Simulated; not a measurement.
# Calculated records

### A hypothetical structure for TiBiRu4

It takes space group Cmmm (No. 65, orthorhombic). Conventional cell: a = 5.177 Å, b = 8.543 Å, c = 4.628 Å, α = 90.00°, β = 90.00°, γ = 90.00°. Nearest to Bi lie 6 Ru at 2.78 to 2.99 Å. Ru has 2 Ti at 2.50 Å and 6 Ru at 2.59 to 2.73 Å nearest. Nearest to Ru lie 7 Ru at 2.73 to 2.98 Å and 2 Ti at 2.75 Å and 3 Bi at 2.78 to 2.99 Å. Nearest to Ti lie 8 Ru at 2.50 to 2.75 Å. Farther neighbours are not listed.

```xyz
6
Lattice="2.5886 -4.2717 0.0000 2.5886 4.2717 0.0000 0.0000 0.0000 4.6276" Properties=species:S:1:pos:R:3 pbc="T T T"
Bi    0.0000    0.0000    0.0000
Ru    1.2943    2.1359    2.3138
Ru    1.2943   -2.1359    2.3138
Ru    2.5886    1.4908    0.0000
Ru    2.5886   -1.4908    0.0000
Ti    2.5886    0.0000    2.3138
```

| Property | Result |
| --- | --- |
| method | DFT, PBE, plane-wave PAW, files of the set soft_1, scalar-relativistic, no spin, cell and ions relaxed at zero pressure; PAW set soft_1 (and 1 further level or step) |
| program | unnamed code |
| settings of one run | cutoff 420 eV, 6×6×6 k-mesh, Fermi-Dirac occupations, smearing width 0.05 eV, PAW set soft 1 |
| cost | 2 runs, 50 s in all on 4 threads of Intel Xeon Platinum 8488C (Sapphire Rapids), shared host (the runs of this entry) |
| notes | Bands cross the Fermi level, so it is a metal or semimetal at this level. The electron count is odd, which forces that without spin polarisation or a larger cell. Spin-orbit coupling is left out, which can matter for elements this heavy. The runs have no spin, and magnetism wasn’t tested. |
| space group, relaxed | Cmmm |
| conventional cell | a = 5.177, b = 8.543, c = 4.628 Å; α = 90.0°, β = 90.0°, γ = 90.0° |
| volume per atom | 17.06 Å³ (guess 16.13) |

TiBiRu4 relaxes to Cmmm with a = 5.177, b = 8.543 and c = 4.628 Å. The guessed volume was 5 % too small.

[Logs are printed without paths, hosts, clocks, repeated set-up lines and the standing remarks that a program may print on its own settings, such as how far it seeks lower states.]

[Hosts, paths, dates, database ids (printed as entryN), source tags and the programs' standing remarks are cut or masked in the printed files.]
